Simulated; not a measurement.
# WSi2N4/WSi2N4 (MoSi2N4 type bilayer): the gap up the ladder of methods

Which level of theory is worth its cost for the gap of WSi2N4/WSi2N4 (MoSi2N4 type bilayer)?

Main program and level: unnamed code; density functionals, hybrids and G0W0, plane waves, PAW.

## (1) The structure

The cell holds 14 atoms: 2 W, 8 N and 4 Si. Its edges and angles: a = 2.883 Å, b = 2.883 Å, c = 56.600 Å, α = 90.0°, β = 90.0°, γ = 120.0°. It derives from N4Si2W1. Regions: layer 1 (WSi2N4), 7 atoms (1 W, 4 N and 2 Si); layer 2 (WSi2N4), 7 atoms (1 W, 4 N and 2 Si). Vacuum lies along c.

As a file:

```cif
data_structure
_symmetry_space_group_name_H-M 'P 1'
_symmetry_Int_Tables_number 1
_cell_length_a 2.8834
_cell_length_b 2.8834
_cell_length_c 56.6000
_cell_angle_alpha 90.000
_cell_angle_beta 90.000
_cell_angle_gamma 120.000
_cell_volume 407.53
loop_
_atom_site_label
_atom_site_type_symbol
_atom_site_fract_x
_atom_site_fract_y
_atom_site_fract_z
_atom_site_occupancy
W1 W 0.00000 0.00000 0.41405 1
N2 N 0.33333 0.66667 0.43598 1
N3 N 0.33333 0.66667 0.39209 1
Si4 Si 0.33333 0.66667 0.46660 1
Si5 Si 0.33333 0.66667 0.36144 1
N6 N 0.66667 0.33333 0.47542 1
N7 N 0.66667 0.33333 0.35247 1
W8 W 0.66667 0.33333 0.58595 1
N9 N 0.00000 0.00000 0.60791 1
N10 N 0.00000 0.00000 0.56402 1
Si11 Si 0.00000 0.00000 0.63856 1
Si12 Si 0.00000 0.00000 0.53340 1
N13 N 0.33333 0.66667 0.64753 1
N14 N 0.33333 0.66667 0.52454 1
```

The structure was relaxed with PBEsol-D3(BJ). At the settings of the band run the largest force is still 0.09 eV/Å. The runs that relaxed it are not among those shown. Spin-orbit coupling is left out unless a step names it. The Coulomb interaction is cut off across the vacuum.

## (2) PBEsol on the 9×9×1 mesh

The cheap functional maps the bands first; the places of the edges decide which points the dearer methods must see.

This step: DFT, PBEsol, plane waves, PAW; PAW set soft_1.

Input file input.yaml:

```yaml
crystal:
  lattice:
    - [2.8834230409, 0.0, 0.0]
    - [-1.4417115205, 2.4971176033, 0.0]
    - [0.0, 0.0, 56.6]
  atoms:
    - { symbol: W, position: [0.0, 0.0, 0.4140451112] }
    - { symbol: "N", position: [0.3333333333, 0.6666666667, 0.435976302] }
    - { symbol: "N", position: [0.3333333333, 0.6666666667, 0.3920936218] }
    - { symbol: Si, position: [0.3333333333, 0.6666666667, 0.4666023862] }
    - { symbol: Si, position: [0.3333333333, 0.6666666667, 0.3614386527] }
    - { symbol: "N", position: [0.6666666667, 0.3333333333, 0.4754239278] }
    - { symbol: "N", position: [0.6666666667, 0.3333333333, 0.3524704008] }
    - { symbol: W, position: [0.6666666667, 0.3333333333, 0.5859537125] }
    - { symbol: "N", position: [0.0, 0.0, 0.6079062639] }
    - { symbol: "N", position: [0.0, 0.0, 0.5640249847] }
    - { symbol: Si, position: [0.0, 0.0, 0.6385613066] }
    - { symbol: Si, position: [0.0, 0.0, 0.5334027474] }
    - { symbol: "N", position: [0.3333333333, 0.6666666667, 0.6475295992] }
    - { symbol: "N", position: [0.3333333333, 0.6666666667, 0.5245443974] }
  periodic: [true, true, false]
kpoints:
  mp_grid: { grid: [9, 9, 1] }
  band_path:
    path:
      - [0, 0, 0]
      - [0.5, 0, 0]
      - [0.3333333333333, 0.3333333333333, 0]
      - [0, 0, 0]
    npoints: 10
hamiltonian:
  xc: pbesol
  pseudopotentials: { kind: paw, paw: { folder: soft_1 }, xc_functional: pbe }
scf:
  occupations: { method: fermi_dirac, width: 0.02 }
  n_extra_bands: 8
output:
  eigenvalues: true
  forces: true
  stress: true
  write_density: true
  write_potential: true
  elf: true
  volumetric_format: npy
```

On the command line:

```console
> dft run input.yaml --threads 3 --pin off --max-ram 92160MiB --backend cuda --events-out ev --progress --plain --runs-dir out --devices 1 --max-vram 13GiB
```

Numbers of over 12 decimals in the logs are rounded to 6 here.

The log of the run:

```text
scf.n_extra_bands = 8 over 42 filled bands (N_el = 84.0): the run solves 50 bands
GPUs: using 1 of 1 available (devices: 1).
Engine: dft, x86_64-unknown-linux-gnu
Pseudopotentials: kind: paw
Pseudopotential: W, paw, valence charge 14, recommended cutoff 420 eV (normal), soft_1/W.paw
Pseudopotential: N, paw, valence charge 5, recommended cutoff 420 eV (normal), soft_1/N.paw
Pseudopotential: Si, paw, valence charge 4, recommended cutoff 420 eV (normal), soft_1/Si.paw
Functional definition: PBEsol
  exchange = pbesol_x
  correlation = pbesol_c
device memory: the entry about to start is reckoned to put 5.9 GiB on a device that reports 28.8 GiB free (of which the cap on the GPU budget leaves the run 13.0 GiB)
GPU FFT provider: cuFFT
GPU libraries: cuBLAS 13.8.2, cuFFT 12.4.0, cuSOLVER 12.3.4
Crystal: 14 atoms, lattice volume = 407.534 Å³
Basis set: ecut = 420 eV, 7965 PW (Γ), exchange–correlation on 40×40×768 points (8 copies of the dense FFT grid, shifted against one another)
Bands: 50, of which v1, the nominal top of the filled ones, is band 42 counted from 1 (41 counted from 0)
Symmetry: 6 space group operations
Space group: P3m1 (ITA 156), of the structure as read, at distance tolerance 7.4e-5 Å
k-points: 12 of 81 (time reversal used)
Non-local potential: W, projectors of the file, l = 0: 3, l = 1: 2, l = 2: 2, l = 3: 1
Non-local potential: N, projectors of the file, l = 0: 2, l = 1: 2, l = 2: 1
Non-local potential: Si, projectors of the file, l = 0: 2, l = 1: 2, l = 2: 1
PAW form: soft (Blöchl's): semilocal exchange-correlation on the pseudo side does not see the compensation charge
PAW frozen core: W, regenerated for the run's functional, and the local potential with it (the file was generated under x = pbe(κ = 0.804, μ = 0.219515), c = pbe(β = 0.066725))
PAW frozen core: N, regenerated for the run's functional, and the local potential with it (the file was generated under x = pbe(κ = 0.804, μ = 0.219515), c = pbe(β = 0.066725))
PAW frozen core: Si, regenerated for the run's functional, and the local potential with it (the file was generated under x = pbe(κ = 0.804, μ = 0.219515), c = pbe(β = 0.066725))
PAW one-centre angular grid: W, 590 points (default); XC on 64 Gauss nodes
PAW one-centre angular grid: N, 110 points (default); XC on 64 Gauss nodes
PAW one-centre angular grid: Si, 110 points (default); XC on 64 Gauss nodes
Initial density: superposition of atomic densities (neutral atoms: chi_scale 0, normalization atom)
Initial wavefunctions: pseudopotential atomic-orbital guess
GPU buffer pool allocated for 153600 grid points (all kernels)
GPU transforms: local potential and band sums: pruned to the plane-wave sphere, on 20×20×384
Functional: x = pbesol(κ = 0.804, μ = 0.123457), c = pbesol(β = 0.046)
SCF iter   1: F=—  HF=-26058.045128 eV  |F-HF|=—  |Δ(HF+E_count)|=         —  Δρ=1.03e-1  dr2=4.72e1  ethr=3.10e-3  ⟨swp⟩=14.6  Hψ=4878  notcnv=0
preconditioner: auto → Resta (q_TF=auto, 2.097 Å⁻¹)  ε∞=2.4  [insulator: Δε(μ)=2.371 eV  Ē_g=12.991 eV  σ=0.020 eV  W_gap=1.00  n_scr=36 (ndim 8)  ℏωp=15.2 eV  f_vac=0.642  D(μ)=0.00/eV (n_scr^D=0)  ε∞_Penn≈2.4  vacuum switching on, ρ_ref=1.2e-2 e/Å³]
SCF iter   2: F=—  HF=-26045.519422 eV  |F-HF|=—  |Δ(HF+E_count)|=    1.25e1  Δρ=4.15e-2  dr2=7.26e0  ethr=3.10e-3  ⟨swp⟩=6.4  Hψ=2469  notcnv=0  defer=30
SCF iter   3: F=—  HF=-26044.291639 eV  |F-HF|=—  |Δ(HF+E_count)|=    1.23e0  Δρ=1.81e-2  dr2=9.00e-1  ethr=3.10e-3  ⟨swp⟩=4.8  Hψ=1467  notcnv=0  defer=29
SCF iter   4: F=—  HF=-26044.142965 eV  |F-HF|=—  |Δ(HF+E_count)|=   1.49e-1  Δρ=7.30e-3  dr2=1.50e-1  ethr=1.07e-3  ⟨swp⟩=4.0  Hψ=1283  notcnv=0  defer=31
SCF iter   5: F=—  HF=-26044.121886 eV  |F-HF|=—  |Δ(HF+E_count)|=   2.11e-2  Δρ=1.36e-3  dr2=1.20e-2  ethr=1.79e-4  ⟨swp⟩=4.2  Hψ=1493  notcnv=0  defer=31
SCF iter   6: F=—  HF=-26044.120790 eV  |F-HF|=—  |Δ(HF+E_count)|=   1.10e-3  Δρ=5.01e-4  dr2=1.35e-3  ethr=1.43e-5  ⟨swp⟩=5.1  Hψ=1568  notcnv=0  defer=31
SCF iter   7: F=—  HF=-26044.121123 eV  |F-HF|=—  |Δ(HF+E_count)|=   3.34e-4  Δρ=3.31e-4  dr2=1.47e-3  ethr=1.60e-6  ⟨swp⟩=4.0  Hψ=1520  notcnv=0  defer=31
SCF iter   8: F=—  HF=-26044.121053 eV  |F-HF|=—  |Δ(HF+E_count)|=   7.01e-5  Δρ=9.93e-5  dr2=5.70e-5  ethr=1.60e-6  ⟨swp⟩=2.7  Hψ=893  notcnv=0  defer=31
SCF iter   9: F=—  HF=-26044.121350 eV  |F-HF|=—  |Δ(HF+E_count)|=   2.97e-4  Δρ=4.30e-5  dr2=1.21e-5  ethr=6.79e-8  ⟨swp⟩=3.4  Hψ=1463  notcnv=0  defer=31
SCF iter  10: F=—  HF=-26044.121350 eV  |F-HF|=—  |Δ(HF+E_count)|=   3.07e-7  Δρ=1.44e-5  dr2=1.32e-6  ethr=1.44e-8  ⟨swp⟩=2.9  Hψ=1180  notcnv=0  defer=31
SCF iter  11: F=—  HF=-26044.121350 eV  |F-HF|=—  |Δ(HF+E_count)|=   2.21e-7  Δρ=7.37e-6  dr2=6.52e-7  ethr=1.58e-9  ⟨swp⟩=3.7  Hψ=1534  notcnv=0  defer=31
SCF iter  12: F=—  HF=-26044.121350 eV  |F-HF|=—  |Δ(HF+E_count)|=   6.82e-9  Δρ=3.86e-6  dr2=1.61e-7  ethr=7.76e-10  ⟨swp⟩=2.5  Hψ=952  notcnv=0  defer=31
SCF iter  13: F=-26044.121350 eV  HF=-26044.121350 eV  |F-HF|=6.27e-9  |Δ(HF+E_count)|=   8.15e-9  Δρ=1.45e-6  dr2=9.54e-9  ethr=1.19e-10  ⟨swp⟩=36.2  Hψ=8889  notcnv=0
SCF 1 converged in 13 iterations: F = -26044.121350 eV  dr2 = 9.54e-9
  Residual-converged pass: ⟨swp⟩=1.2  Hψ=654  notcnv=0  max |occ|·‖R‖ = 7.0e-9 eV (tolerance 1.0e-8 eV)  dr2=9.54e-9  dr2_onsite=2.84e-10  max |Δocc| = 0.0e0
[...]
device memory: the entry about to start is reckoned to put 4.2 GiB on a device that reports 30.4 GiB free (of which the cap on the GPU budget leaves the run 13.0 GiB)
NSCF: frozen V_eff on 31 k-points
WARN: The output density's exchange-correlation potential varies sharply where the density is thin. Do not read a vacuum level from v_tot or v_xc, or from such a field of the output density. On a cell that repeats whose density bears no net charge and no dipole along the vacuum's axis use v_es (v_loc + v_h of the components); under efield.dipole_correction with no amplitude use v_es + v_field, which holds any externa [...]
SCF converged after 13 iterations
Free energy (F): -26044.121350 eV
Harris-Foulkes:  -26044.121350 eV  (|F-HF|=6.27e-9)
Internal energy: -26044.121350 eV  (E = F + TS)
E sigma→0 (E₀):  -26044.121350 eV
Fermi energy:    -4.127017 eV
--- Per-component energies (eV) ---
  E_band       = -1731.329412
  E_kinetic    = 2077.025817
  E_local      = -710714.376610  (includes V_loc(G=0)·N_el)
  E_nonlocal   = 320.519188
  E_hartree    = 354176.929576
  E_xc         = -1237.889051
  E_vxc        = -1268.073896  (∫ρ·V_xc dr)
  E_paw        = -19881.971970  (= ΣΔE_a)
  E_vpaw       = -500.270378  (= ΣTr[D̂ρ^β])
  E_aug_tail   = 0.007221  (compensation charges beyond the density's cutoff)
  E_ewald      = 349214.839730
  E_core_change = 0.794749  (= ΣΔE_core)
  E_smearing   = -0.000000  (= −TS)
  E_closure    = 0.000000  (closes the sum)
  Σ components = -26044.121350   (vs F -26044.121350, Δ=0.00e0)
--- Forces (eV/Å), atoms counted from 1 ---
  atom   1  W     -0.00000000     0.00000000    -0.03623820
  atom   2  N      0.00000000    -0.00000000     0.00720554
  atom   3  N      0.00000000    -0.00000000    -0.02210578
  atom   4  Si     0.00000000    -0.00000000    -0.00238571
  atom   5  Si     0.00000000    -0.00000000    -0.08671020
  atom   6  N     -0.00000000     0.00000000     0.00388965
  atom   7  N     -0.00000000     0.00000000    -0.03786813
  atom   8  W     -0.00000000    -0.00000000     0.03622488
  atom   9  N      0.00000000    -0.00000000     0.02211038
  atom  10  N      0.00000000    -0.00000000    -0.00710498
  atom  11  Si     0.00000000    -0.00000000     0.08669623
  atom  12  Si     0.00000000    -0.00000000     0.00208302
  atom  13  N     -0.00000000     0.00000000     0.03787253
  atom  14  N     -0.00000000     0.00000000    -0.00366179
  max |Σ_I F_I| component: 7.44e-6 eV/Å
--- 2D stress c σ (N/m, compression-positive) ---
        7.391533       0.000000       0.000000
        0.000000       7.391533       0.000000
        0.000000       0.000000       0.000000
  P = ½ c Tr σ = 7.3915 N/m
--- Band table (eV; the first three rows and the last of 12) ---
  k-point 0: bands = [... 38 lower, -7.9465, -7.4665, -5.2784, -5.0371, -2.3275, -2.3275, -2.1097, -2.1097, ... 4 higher]
  k-point 1: bands = [... 38 lower, -7.8077, -7.4173, -5.5770, -5.3556, -2.5212, -2.3245, -2.2896, -2.1064, ... 4 higher]
  k-point 2: bands = [... 38 lower, -7.9442, -7.5075, -6.4002, -6.1821, -2.3534, -2.2260, -2.1227, -2.0076, ... 4 higher]
  k-point 11: bands = [... 38 lower, -7.8895, -7.6747, -5.6413, -5.4221, -3.2030, -2.9842, -0.5420, -0.3108, ... 4 higher]
  ° read free of the cell's end (the report's vacuum.weakly_bound_levels)
```

The job ended after 13 s (1 × NVIDIA H100 80GB HBM3 (shared by 6 runs) with 3 threads of AMD EPYC 7R13 (Zen 3), shared host; peak memory 1.1 GiB).

This step gave:

| Quantity | Value |
| --- | --- |
| filled bands | 42 |
| gap | 1.834 eV |
| valence top at | Γ |
| conduction bottom at | K |
| least direct gap | 2.219 eV |
| cell height | 56.6 Å |
| thickness between outer atoms | 16.70 Å |
| ionisation potential (top face) | 4.927 eV |
| electron affinity (top face) | 3.093 eV |

The gap is indirect, with the least direct gap 0.38 eV higher.

## (3) PBEsol+SOC on the 9×9×1 mesh

The many-body steps leave out spin-orbit coupling, so its effect is taken from a two-component run, with twice the bands.

This step: DFT, PBEsol with spin-orbit coupling, plane waves, PAW; PAW set soft_1.

Changes to input.yaml since step 2:

```diff
@@ -24,14 +24,13 @@
   band_path:
-    path:
-      - [0, 0, 0]
-      - [0.5, 0, 0]
-      - [0.3333333333333, 0.3333333333333, 0]
-      - [0, 0, 0]
-    npoints: 10
+    path: [[0.0, 0.0, 0.0], [0.5, 0.0, 0.0], [0.3333333333, 0.3333333333, 0.0]]
+    npoints: 1
 hamiltonian:
   xc: pbesol
-  pseudopotentials: { kind: paw, paw: { folder: soft_1 }, xc_functional: pbe }
+  pseudopotentials: { kind: paw_fr, paw: { folder: soft_1 }, xc_functional: pbe }
 scf:
-  occupations: { method: fermi_dirac, width: 0.02 }
-  n_extra_bands: 8
+  occupations: { method: fixed }
+  n_extra_bands: 16
+magnetization:
+  noncollinear: true
+  spin_orbit: true
 output:
```

The log of the run:

```text
[...]
GPUs: using 1 of 1 available (devices: 1).
[...]
non-collinear run that drives no moment, with spin-orbit: no starting moment large enough to seed its density (crystal.atoms[].spin), no starting occupations that ask for one, no magnetisation constraint and no magnetic field, so the semilocal B_xc is pinned to zero
[...]
GPU FFT provider: cuFFT
GPU libraries: cuBLAS 13.8.2, cuFFT 12.4.0, cuSOLVER 12.3.4
Crystal: 14 atoms, lattice volume = 407.534 Å³
Basis set: ecut = 420 eV, 7965 PW (Γ), exchange–correlation on 40×40×768 points (8 copies of the dense FFT grid, shifted against one another)
Bands: 100, of which v1, the nominal top of the filled ones, is band 84 counted from 1 (83 counted from 0)
Symmetry: 6 space group operations + 6 with time reversal
[...]
k-points: 12 of 81 (time reversal used)
[...]
atom  12  Si     0.00000000    -0.00000000     0.00509376
  atom  13  N     -0.00000000     0.00000000     0.03840054
  atom  14  N     -0.00000000     0.00000000    -0.00421806
  max |Σ_I F_I| component: 3.61e-5 eV/Å
--- 2D stress c σ (N/m, compression-positive) ---
        7.192324       0.000000       0.000000
        0.000000       7.192324       0.000000
        0.000000       0.000000       0.000000
  P = ½ c Tr σ = 7.1923 N/m
--- Band table (eV; the first three rows and the last of 12) ---
  k-point 0: bands = [... 80 lower, -5.2781, -5.2781, -5.0371, -5.0371, -2.5110, -2.5110, -2.2930, -2.2930, ... 12 higher]
  k-point 1: bands = [... 80 lower, -5.5741, -5.5728, -5.3526, -5.3513, -2.6248, -2.6173, -2.4003, -2.3960, ... 12 higher]
  k-point 2: bands = [... 80 lower, -6.3903, -6.3876, -6.1718, -6.1698, -2.4758, -2.4672, -2.2526, -2.2480, ... 12 higher]
  k-point 11: bands = [... 80 lower, -5.8338, -5.6145, -5.4352, -5.2158, -3.2168, -3.2089, -2.9978, -2.9899, ... 12 higher]
  ° read free of the cell's end (the report's vacuum.weakly_bound_levels)
[key lines of the parts left out:]
SCF converged after 12 iterations
Magnetization: |M| = 0.0000 μB,  M = (+0.0000, +0.0000, +0.0000) μB
Free energy (F): -26092.383370 eV
Fermi energy:    -5.037122 eV
```

Elapsed: 11 s, on 1 × NVIDIA H100 80GB HBM3 (shared by 6 runs) with 3 threads; peak memory 1.4 GiB; 22 s of CPU time.

Numbers from this step:

```
gap                             : 1.820 eV
valence top at                  : Γ
conduction bottom at            : K
least direct gap                : 1.999 eV
cell height                     : 56.6 Å
thickness between outer atoms   : 16.70 Å
ionisation potential (top face) : 4.927 eV
electron affinity (top face)    : 3.107 eV
```

The gap stands −0.01 eV against PBEsol.

[end of part 1 of 2]

[Paths, hosts, dates, memory and timing lines, banners, echoed tables and standing remarks are left out of the program output.]

[Logs are printed without paths, hosts, clocks, repeated set-up lines and the standing remarks that a program may print on its own settings, such as how far it seeks lower states.]

[Runs of the session that timed out or met a known fault of the program may be left out.]

[Cells called generated may have been cut or substituted from an entry of the Crystallography Open Database or the Materials Project.]

[Hosts, paths, dates, database ids (printed as entryN), source tags and the programs' standing remarks are cut or masked in the printed files.]
